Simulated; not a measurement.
# Photoemission of OH on graphene in every 14 sites, part 2 of 5

Aim: core-level components, unfolded bands and work function of OH on graphene in every 14 sites.

DFT, PBE, plane-wave PAW, default files, scalar-relativistic.

So far, work function, upper face (eV): step 2 (the plain sheet) 4.25.

In doubt: warnings of the run leave room for a lower electronic state, so energies may not be the lowest and differences between runs may mislead.

## (3) Relaxation

System of this step: HC14O. The cell holds 16 atoms: 1 H, 1 O and 14 C. Its edges and angles: a = 6.527 Å, b = 6.527 Å, c = 16.583 Å, α = 90.0°, β = 90.0°, γ = 120.0°. It derives from C. How the cell was made: modified sheet; group set above the sheet; group: OH. Vacuum lies along c.

Levels and vacuum steps follow bond lengths, so the atoms are relaxed first. A dipole correction cancels the field between unlike faces.

input.yaml

```yaml
crystal:
  lattice:
    - [6.1675, 2.1364846711, 0.0]
    - [-4.934, 4.2729693423, 0.0]
    - [0.0, 0.0, 16.5826540251]
  atoms:
    - { symbol: H, position: [0.397268549, 0.634823982, 0.577872155], spin: 0.3 }
    - { symbol: O, position: [0.331313039, 0.664360321, 0.529998053], spin: 0.3 }
    - { symbol: C, position: [0.332885579, 0.670068741, 0.44124083], spin: 0.3 }
    - { symbol: C, position: [0.240212303, 0.051103248, 0.423656506] }
    - { symbol: C, position: [0.814369811, 0.761751973, 0.423345644] }
    - { symbol: C, position: [0.619615605, 0.523625305, 0.423240398], spin: 0.3 }
    - { symbol: C, position: [0.476423375, 0.097161626, 0.423075641], spin: 0.3 }
    - { symbol: C, position: [0.192724683, 0.239855233, 0.423044764], spin: 0.3 }
    - { symbol: C, position: [0.523504648, 0.905664324, 0.422942444], spin: 0.3 }
    - { symbol: C, position: [0.94818203, 0.186790184, 0.422897346] }
    - { symbol: C, position: [0.045744784, 0.809558083, 0.422753229], spin: 0.3 }
    - { symbol: C, position: [0.372453208, 0.473808796, 0.422587772], spin: 0.3 }
    - { symbol: C, position: [0.905881912, 0.38053182, 0.422481319], spin: 0.3 }
    - { symbol: C, position: [0.668115137, 0.328705417, 0.422404298] }
    - { symbol: C, position: [0.76029859, 0.952612153, 0.422309758], spin: 0.3 }
    - { symbol: C, position: [0.092965451, 0.615875396, 0.422127845], spin: 0.3 }
magnetization:
  spin_polarized: true
kpoints:
  mp_grid: { grid: [6, 6, 1] }
scf:
  occupations: { method: fermi_dirac, width: 0.03 }
  n_extra_bands: 13
hamiltonian:
  xc: pbe
  pseudopotentials: { kind: paw }
output:
  forces: true
  write_potential: true
  volumetric_format: []
efield:
  axis: 3
  dipole_correction: true
relax:
  f_tol: 0.03
  max_steps: 45
```

On the command line:

```console
$ dft run input.yaml --threads 8 --pin off --max-ram 12288MiB --backend cpu --events-out ev --progress --plain --runs-dir out
```

Numbers of over 12 decimals in the logs are rounded to 6 here.

Output:

```text
Warning: the band count 45 (scf.n_extra_bands) hosts the net moment |M| = 3.6000 μB (N_el = 63) but caps the reachable moment at 2·n_bands − N_el = 27.0000 μB, below the 50 bands that the automatic rule leaves for it — a moment growing past the seed, or the majority channel's smearing tail, pins there with fewer empty majority states than that count leaves; raise or omit scf.n_extra_bands unless the cap is intended
[...]
Crystal: 16 atoms, lattice volume = 611.816 Å³
Basis set: ecut = 420 eV, 11875 PW (Γ), exchange–correlation on 90×90×240 points (8 copies of the dense FFT grid, shifted against one another)
Bands: 45, of which v1, the nominal top of the filled ones, is band 32 counted from 1 (31 counted from 0)
Symmetry: 1 space group operations
k-points: 20 of 36 (time reversal used)
[...]
Starting moments: Σ|m| = 3.6 μB on 12 of 16 sites
[...]
SCF iter   1: F=—  HF=-4101.124670 eV  |F-HF|=—  |Δ(HF+E_count)|=         —  Δρ=3.71e-2 (↑2.87e-2 ↓3.71e-2)  dr2=2.23e1  dr2_m=4.21e-1  M=0.566 μB ∫|m|=0.669 μB  β_m=0.30  ethr=3.10e-3  p=0.000 e·Å  D=5.14e-7 V/Å  ΔV_dip=-0.00 eV  dr2_dipole=3.77e-5  V_vac-E_F(+/−)=8.53/8.53 eV  ⟨swp⟩=17.3  Hψ=13703  notcnv=0  defer=25
efield: sawtooth ramp at fractional position 0.9500 (placed from the atoms, in the widest stretch of the axis that holds none; the zero of the levels goes with the place), width 0.1000; the density the first Hamiltonian is built on has a dipole p = 0.000 e·Å; the dipole correction subtracts the counter field D = 5.14e-7 V/Å, which shifts the + side's vacuum level by -0.00 eV against the − side's; the planar-averaged density in the ramp window peaks in size at 5.1e-7 e/Å³
[...]
spin=Collinear: Resta preconditioning applied to the charge; magnetization (m = ρ↑ − ρ↓) channel mixes plain (no charge-response kernel on spin).
SCF iter   2: F=—  HF=-4095.652615 eV  |F-HF|=—  |Δ(HF+E_count)|=    5.47e0  Δρ=2.27e-2 (↑1.77e-2 ↓2.27e-2)  dr2=7.91e0  dr2_m=2.09e-1  M=0.577 μB ∫|m|=0.648 μB  β_m=0.30  ethr=3.10e-3  p=0.016 e·Å  D=4.85e-3 V/Å  ΔV_dip=-0.08 eV  dr2_dipole=6.74e-3  V_vac-E_F(+/−)=6.87/6.95 eV  ⟨swp⟩=3.0  Hψ=3764  notcnv=0  defer=324  κ⁻¹=1.0e0(r=1)
[...]
spin=Collinear: LDOS preconditioning applied to the charge; magnetization (m = ρ↑ − ρ↓) channel mixes plain (no charge-response kernel on spin).
SCF iter   3: F=—  HF=-4093.183261 eV  |F-HF|=—  |Δ(HF+E_count)|=    2.47e0  Δρ=1.05e-2 (↑9.79e-3 ↓1.05e-2)  dr2=1.73e0  dr2_m=1.03e-1  M=0.584 μB ∫|m|=0.636 μB  β_m=0.30  ethr=3.10e-3  p=0.021 e·Å  D=6.24e-3 V/Å  ΔV_dip=-0.10 eV  dr2_dipole=2.71e-2  V_vac-E_F(+/−)=4.99/5.09 eV  ⟨swp⟩=6.5  Hψ=4723  notcnv=0  defer=274  κ⁻¹=1.4e-2(r=2)
[...]
SCF iter   7: F=—  HF=-4092.913272 eV  |F-HF|=—  |Δ(HF+E_count)|=   9.81e-3  Δρ=1.58e-3 (↑1.58e-3 ↓1.38e-3)  dr2=5.11e-3  dr2_m=1.10e-2  M=0.386 μB ∫|m|=0.443 μB  β_m=0.56  ethr=3.91e-5  p=0.069 e·Å  D=2.05e-2 V/Å  ΔV_dip=-0.34 eV  dr2_dipole=2.18e-4  V_vac-E_F(+/−)=4.32/4.66 eV  ⟨swp⟩=6.6  Hψ=3412  notcnv=0  defer=243
[...]
spin-set hold released at iteration 7 (site moments contracting): the magnetisation degrees of freedom join the quasi-Newton model from the next iteration; the mixer history was flushed
SCF iter   8: F=—  HF=-4092.920027 eV  |F-HF|=—  |Δ(HF+E_count)|=   6.76e-3  Δρ=8.56e-4 (↑8.56e-4 ↓7.96e-4)  dr2=2.78e-3  dr2_m=3.18e-3  M=0.354 μB ∫|m|=0.438 μB  β_m=0.48  ethr=8.12e-6  p=0.071 e·Å  D=2.09e-2 V/Å  ΔV_dip=-0.35 eV  dr2_dipole=1.35e-4  V_vac-E_F(+/−)=4.32/4.66 eV  ⟨swp⟩=3.2  Hψ=3209  notcnv=0  defer=237
density mixer auto → msr1: a metal under ldos (density of states about μ 0.34 of a free-electron gas's, 50 screened modes)
SCF iter   9: F=—  HF=-4092.923126 eV  |F-HF|=—  |Δ(HF+E_count)|=   3.10e-3  Δρ=2.67e-4 (↑1.70e-4 ↓2.67e-4)  dr2=7.29e-4  dr2_m=1.44e-4  M=0.306 μB ∫|m|=0.436 μB  β_m=0.74  ethr=4.40e-6  p=0.074 e·Å  D=2.19e-2 V/Å  ΔV_dip=-0.36 eV  dr2_dipole=3.48e-5  V_vac-E_F(+/−)=4.31/4.67 eV  ⟨swp⟩=3.5  Hψ=3244  notcnv=0  defer=235
[...]
SCF iter  23: F=-4092.924146 eV  HF=-4092.924145 eV  |F-HF|=5.71e-7  |Δ(HF+E_count)|=   1.29e-6  Δρ=2.54e-6 (↑2.10e-6 ↓2.54e-6)  dr2=1.07e-7  dr2_m=6.64e-9  M=0.002 μB ∫|m|=0.003 μB  ethr=8.18e-10  p=0.077 e·Å  D=2.29e-2 V/Å  ΔV_dip=-0.38 eV  dr2_dipole=1.92e-9  V_vac-E_F(+/−)=4.29/4.67 eV  ⟨swp⟩=10.9  Hψ=13340  notcnv=0
WARN: the starting moments were not kept: the SCF closed with an absolute magnetisation of 3.2e-3 μB, where they sum to 3.6 μB in size (12 sites). That is at most 0.1 of that sum. Measured as dr2_m measures the in/out step, that magnetisation stands 9.6e-7 eV from none, at or under the dr2_threshold of 2.3e-5 eV: it is no larger than a step whose dr2_m would equal this threshold. The system may hold no moment; this S [...]
SCF 1 converged in 23 iterations: F = -4092.924146 eV  dr2 = 1.07e-7
[...]
relax step   1: F+E_penalty+E_count = -4092.92414599 eV  Δ(F+E_penalty+E_count) = +0.000e0 eV  max|allowed force component| = 3.367e0 eV/Å  Δτ_max = 0.0000 Å  (23 SCF iters, dr2 threshold 2.25e-5 eV, accepted)
[...]
Starting moments: Σ|m| = 3.6 μB on 12 of 16 sites; this step starts from the density that it was given
[...]
iter 1 solved again at ethr=5.88e-4 eV; its pass at ethr=3.10e-3 eV (dr2=3.71e-1 eV) is discarded
SCF iter   1: F=—  HF=-4093.645123 eV  |F-HF|=—  |Δ(HF+E_count)|=         —  Δρ=6.02e-3 (↑5.43e-3 ↓6.02e-3)  dr2=3.73e-1  dr2_m=4.68e-3  M=-0.015 μB ∫|m|=0.049 μB  β_m=0.30  ethr=5.88e-4  p=0.077 e·Å  D=2.29e-2 V/Å  ΔV_dip=-0.38 eV  dr2_dipole=5.57e-5  V_vac-E_F(+/−)=4.26/4.64 eV  ⟨swp⟩=1.3  Hψ=7578  notcnv=0  defer=267
efield: sawtooth ramp at fractional position 0.9500 (handed on by an earlier solve), width 0.1000; the density the first Hamiltonian is built on has a dipole p = 0.077 e·Å; the dipole correction subtracts the counter field D = 2.29e-2 V/Å, which shifts the + side's vacuum level by -0.38 eV against the − side's; the planar-averaged density in the ramp window peaks in size at 1.1e-6 e/Å³
[...]
SCF iter   2: F=—  HF=-4093.574278 eV  |F-HF|=—  |Δ(HF+E_count)|=   7.08e-2  Δρ=3.89e-3 (↑3.48e-3 ↓3.89e-3)  dr2=1.39e-1  dr2_m=2.56e-3  M=-0.014 μB ∫|m|=0.040 μB  β_m=0.51  ethr=5.88e-4  p=0.069 e·Å  D=2.05e-2 V/Å  ΔV_dip=-0.34 eV  dr2_dipole=1.28e-4  V_vac-E_F(+/−)=4.32/4.66 eV  ⟨swp⟩=2.6  Hψ=2049  notcnv=0  defer=267
[...]
SCF iter  20: F=-4093.849810 eV  HF=-4093.849809 eV  |F-HF|=6.31e-7  |Δ(HF+E_count)|=   1.40e-6  Δρ=2.96e-6 (↑2.96e-6 ↓2.94e-6)  dr2=3.80e-8  dr2_m=4.11e-8  M=-0.003 μB ∫|m|=0.005 μB  ethr=3.04e-10  p=-0.032 e·Å  D=-9.53e-3 V/Å  ΔV_dip=0.16 eV  dr2_dipole=1.59e-9  V_vac-E_F(+/−)=4.80/4.64 eV  ⟨swp⟩=7.0  Hψ=11910  notcnv=0
[...]
The SCF converged. Along the directions that its mixing steps explored, a Ritz value of the dielectric operator 1 − χ₀K read negative at each of the last 4 readings (its real part and the size of its imaginary part sum to between -0.16 and -0.10).
SCF 3 converged in 20 iterations: F = -4093.849810 eV  dr2 = 3.80e-8
[...]
relax step   3: F+E_penalty+E_count = -4093.84981011 eV  Δ(F+E_penalty+E_count) = -3.065e-1 eV  max|allowed force component| = 2.467e0 eV/Å  Δτ_max = 0.1947 Å  (20 SCF iters, dr2 threshold 1.00e-4 eV, accepted)
[... from here on, the SCF cycles and remarks between the steps are left out ...]
relax step   4: F+E_penalty+E_count = -4093.99990829 eV  Δ(F+E_penalty+E_count) = -1.501e-1 eV  max|allowed force component| = 9.055e-1 eV/Å  Δτ_max = 0.1581 Å  (16 SCF iters, accepted)
relax step   5: F+E_penalty+E_count = -4094.02411548 eV  Δ(F+E_penalty+E_count) = -2.421e-2 eV  max|allowed force component| = 2.308e-1 eV/Å  Δτ_max = 0.0608 Å  (17 SCF iters, accepted)
relax step   6: F+E_penalty+E_count = -4094.02659001 eV  Δ(F+E_penalty+E_count) = -2.475e-3 eV  max|allowed force component| = 7.045e-2 eV/Å  Δτ_max = 0.0335 Å  (14 SCF iters, accepted)
relax step   7: F+E_penalty+E_count = -4094.03078634 eV  Δ(F+E_penalty+E_count) = -4.196e-3 eV  max|allowed force component| = 5.329e-2 eV/Å  Δτ_max = 0.1282 Å  (15 SCF iters, accepted)
relax step   8: F+E_penalty+E_count = -4093.96706918 eV  Δ(F+E_penalty+E_count) = +6.372e-2 eV  max|allowed force component| = 7.566e-1 eV/Å  Δτ_max = 0.0695 Å  (16 SCF iters, rejected (line search))
relax step   9: F+E_penalty+E_count = -4094.03168074 eV  Δ(F+E_penalty+E_count) = -8.944e-4 eV  max|allowed force component| = 5.896e-2 eV/Å  Δτ_max = 0.0339 Å  (15 SCF iters, accepted)
relax step  10: F+E_penalty+E_count = -4094.03244868 eV  Δ(F+E_penalty+E_count) = -7.679e-4 eV  max|allowed force component| = 5.220e-2 eV/Å  Δτ_max = 0.0699 Å  (16 SCF iters, accepted)
relax step  11: F+E_penalty+E_count = -4094.02681970 eV  Δ(F+E_penalty+E_count) = +5.629e-3 eV  max|allowed force component| = 4.499e-1 eV/Å  Δτ_max = 0.0303 Å  (15 SCF iters, rejected (line search))
SCF iter   1: F=—  HF=-4094.033744 eV  |F-HF|=—  |Δ(HF+E_count)|=         —  Δρ=6.71e-4 (↑5.79e-4 ↓6.71e-4)  dr2=4.66e-3  dr2_m=9.15e-5  M=0.001 μB ∫|m|=0.006 μB  β_m=0.30  ethr=4.68e-5  p=-0.060 e·Å  D=-1.78e-2 V/Å  ΔV_dip=0.30 eV  dr2_dipole=1.27e-5  V_vac-E_F(+/−)=4.92/4.62 eV  ⟨swp⟩=3.0  Hψ=4170  notcnv=0  defer=269
[...]
SCF iter  14: F=-4094.032620 eV  HF=-4094.032620 eV  |F-HF|=2.60e-9  |Δ(HF+E_count)|=   7.14e-9  Δρ=1.61e-7 (↑1.55e-7 ↓1.61e-7)  dr2=7.72e-10  dr2_m=1.66e-11  M=0.000 μB ∫|m|=0.000 μB  ethr=4.00e-12  p=-0.059 e·Å  D=-1.75e-2 V/Å  ΔV_dip=0.29 eV  dr2_dipole=1.83e-11  V_vac-E_F(+/−)=4.91/4.62 eV  ⟨swp⟩=5.7  Hψ=10210  notcnv=0
[...]
SCF 12 converged in 14 iterations: F = -4094.032620 eV  dr2 = 7.72e-10
relax step  12: F+E_penalty+E_count = -4094.03261978 eV  Δ(F+E_penalty+E_count) = -1.711e-4 eV  max|allowed force component| = 8.901e-3 eV/Å  Δτ_max = 0.0152 Å  (14 SCF iters, accepted)
NSCF: frozen V_eff on 20 k-points
the search or the solves at the SCF's close seem to have found levels that the self-consistency loop had missed (the run counts 1). By its estimate they hold under 1e-12 electrons; where the run keeps them, the occupations were computed again with them
[...]
SCF converged after 14 iterations
Magnetization: 0.0001 μB (31.5000 up, 31.5000 down)
Absolute magnetization: 0.0001 μB (∫|ρ↑−ρ↓|, with the PAW one-centre terms)
[...]
Per-site moments (μB) at R_I (Å): [(1.7925353994610184e-8, 0.402345), (2.02754243886423e-6, 0.402345), (-3.693699126753701e-7, 0.617003), (3.1687289289007778e-6, 0.583944), (3.3253114315636956e-6, 0.584318), (-6.741282283030281e-7, 0.581877), (-6.268917425778517e-7, 0.581340), (-7.740678886258101e-7, 0.582631), (3.8576675656034994e-6, 0.581340), (3.310439520053955e-6, 0.584083), (-8.111595065744967e-7, 0.581904), (3.986739940910338e-6, 0.581877), (-6.787961076031771e-7, 0.580549), (5.453775852948651e-7, 0.587481), (-7.538975950517031e-7, 0.583086), (4.004926001147447e-6, 0.580549)]
Free energy (F): -4094.032620 eV
[...]
Internal energy: -4094.018309 eV  (E = F + TS)
E sigma→0 (E₀):  -4094.025464 eV
Entropy (-TS):   -0.014311 eV (-0.894 meV/atom)
Fermi energy:    -2.291146 eV
Dipole field:    D = -0.017531 V/Å  (p = -0.059276 e·Å, saw-weighted, corrected)
Work function:   Φ+ = 4.9096 eV   Φ− = 4.6189 eV
Levels:          The Fermi level and band energies are counted from a zero that moves with the ramp; work functions are not
[...]
--- Forces (eV/Å), atoms counted from 1 ---
  atom   1  H     -0.00510877     0.00062553    -0.00282515
  atom   2  O     -0.00039750     0.00189570     0.00190290
  atom   3  C     -0.00007033     0.00015320     0.00890419
  atom   4  C     -0.00227614    -0.00111464    -0.00003352
  atom   5  C      0.00054104    -0.00158197     0.00004112
  atom   6  C      0.00261947    -0.00006315     0.00037128
  atom   7  C      0.00200337     0.00014856     0.00053698
  atom   8  C      0.00040884    -0.00145734    -0.00085915
  atom   9  C     -0.00216284     0.00056395     0.00018950
  atom  10  C      0.00293947    -0.00010904    -0.00033019
  atom  11  C      0.00012544    -0.00081112    -0.00092482
  atom  12  C      0.00368914    -0.00262792    -0.00229695
  atom  13  C     -0.00138523    -0.00012854     0.00010448
  atom  14  C     -0.00077715     0.00206396    -0.00219906
  atom  15  C      0.00250285     0.00151434    -0.00091495
  atom  16  C     -0.00265289     0.00093068    -0.00161798
  max |Σ_I F_I| component: 4.87e-5 eV/Å
--- Band table (eV; the first three rows and the last of 40) ---
  k-point 0 ↑: bands = [... 28 lower, -4.8928, -4.8128, -4.2133, -2.7078, 1.2777, 1.8962, 1.9162, 1.9603, ... 9 higher]
  k-point 1 ↑: bands = [... 28 lower, -4.8753, -4.7328, -4.2970, -2.5556, 0.6991, 1.1442, 1.4125, 1.8092, ... 9 higher]
  k-point 2 ↑: bands = [... 28 lower, -4.5887, -4.2819, -3.8916, -2.3133, -0.2404, 0.3102, 1.3674, 1.8072, ... 9 higher]
  k-point 19 ↓: bands = [... 28 lower, -4.5930, -3.9925, -3.4740, -2.2650, -0.4818, -0.1990, 1.1936, 2.2193, ... 9 higher]
--- Relaxed structure (12 steps of the walk, 10 accepted, 0 SCFs on fresh bases) ---
  F+E_penalty+E_count = -4094.03261978 eV   max|allowed force component| = 8.901e-3 eV/Å
  atoms:
    - { symbol: H, position: [0.467392, 0.687241, 0.560152] }
    - { symbol: O, position: [0.315195, 0.659887, 0.540150] }
    - { symbol: C, position: [0.328674, 0.662885, 0.449493] }
    - { symbol: C, position: [0.234025, 0.044265, 0.422228] }
    - { symbol: C, position: [0.805429, 0.758189, 0.421897] }
    - { symbol: C, position: [0.613565, 0.519372, 0.421265] }
    - { symbol: C, position: [0.472736, 0.091365, 0.421561] }
    - { symbol: C, position: [0.187822, 0.234322, 0.422731] }
    - { symbol: C, position: [0.522074, 0.904750, 0.426441] }
    - { symbol: C, position: [0.947947, 0.186801, 0.422296] }
    - { symbol: C, position: [0.041743, 0.804145, 0.422575] }
    - { symbol: C, position: [0.377360, 0.469807, 0.426319] }
    - { symbol: C, position: [0.900958, 0.378610, 0.421474] }
    - { symbol: C, position: [0.662368, 0.329652, 0.418606] }
    - { symbol: C, position: [0.757663, 0.950574, 0.422621] }
    - { symbol: C, position: [0.087007, 0.614431, 0.426169] }
```

The job ended after 12 min (8 threads of Arm Neoverse N1, shared host; peak memory 2.1 GiB).

The steps of the relaxation:

| step | energy less that of the first step (eV) | largest force component (eV/Å) |
| --- | --- | --- |
| 1 | 0.0000 | 3.3672 |
| 2 | -0.6192 | 1.9296 |
| 3 | -0.9257 | 2.4673 |
| 4 | -1.0758 | 0.9055 |
| 5 | -1.1000 | 0.2308 |
| 6 | -1.1024 | 0.0704 |
| 7 | -1.1066 | 0.0533 |
| 8 | -1.0429 | 0.7566 |
| 9 | -1.1075 | 0.0590 |
| 10 | -1.1083 | 0.0522 |
| 11 | -1.1027 | 0.4499 |
| 12 | -1.1085 | 0.0089 |

Relaxation steps 8, 11 were tried and not accepted.

The atoms that moved most (Å):

| atom | dx | dy | dz | length |
| --- | --- | --- | --- | --- |
| H1 | 0.174 | 0.374 | -0.294 | 0.506 |
| O2 | -0.077 | -0.054 | 0.168 | 0.193 |
| C3 | 0.009 | -0.040 | 0.137 | 0.143 |
| C12 | 0.050 | -0.007 | 0.062 | 0.080 |
| C16 | -0.030 | -0.019 | 0.067 | 0.076 |
| C14 | -0.040 | -0.008 | -0.063 | 0.075 |
| C9 | -0.004 | -0.007 | 0.058 | 0.059 |
| C5 | -0.038 | -0.034 | -0.024 | 0.056 |

Numbers from this step:

```yaml
free_energy: -4094.0326 eV
energy_at_zero_smearing: -4094.0255 eV
smearing_term_ts: 0.01431 eV
fermi_energy: -2.291 eV
symmetry_operations: 1
work_function_upper_face: 4.910 eV
work_function_lower_face: 4.619 eV
```

The relaxation ends 69 meV an atom lower, with a largest force component of 0.0089 eV/Å. No moment survives the cycle: this start ends non-magnetic.

[end of part 2 of 5]

[Logs are printed without paths, hosts, clocks, repeated set-up lines and the standing remarks that a program may print on its own settings, such as how far it seeks lower states.]

[Hosts, paths, dates, database ids (printed as entryN), source tags and the programs' standing remarks are cut or masked in the printed files.]

[Maps of the electrostatic potential energy from the program leave out the sawtooth potential of an applied field or a dipole correction, so their vacuum need not be flat; work functions include it.]
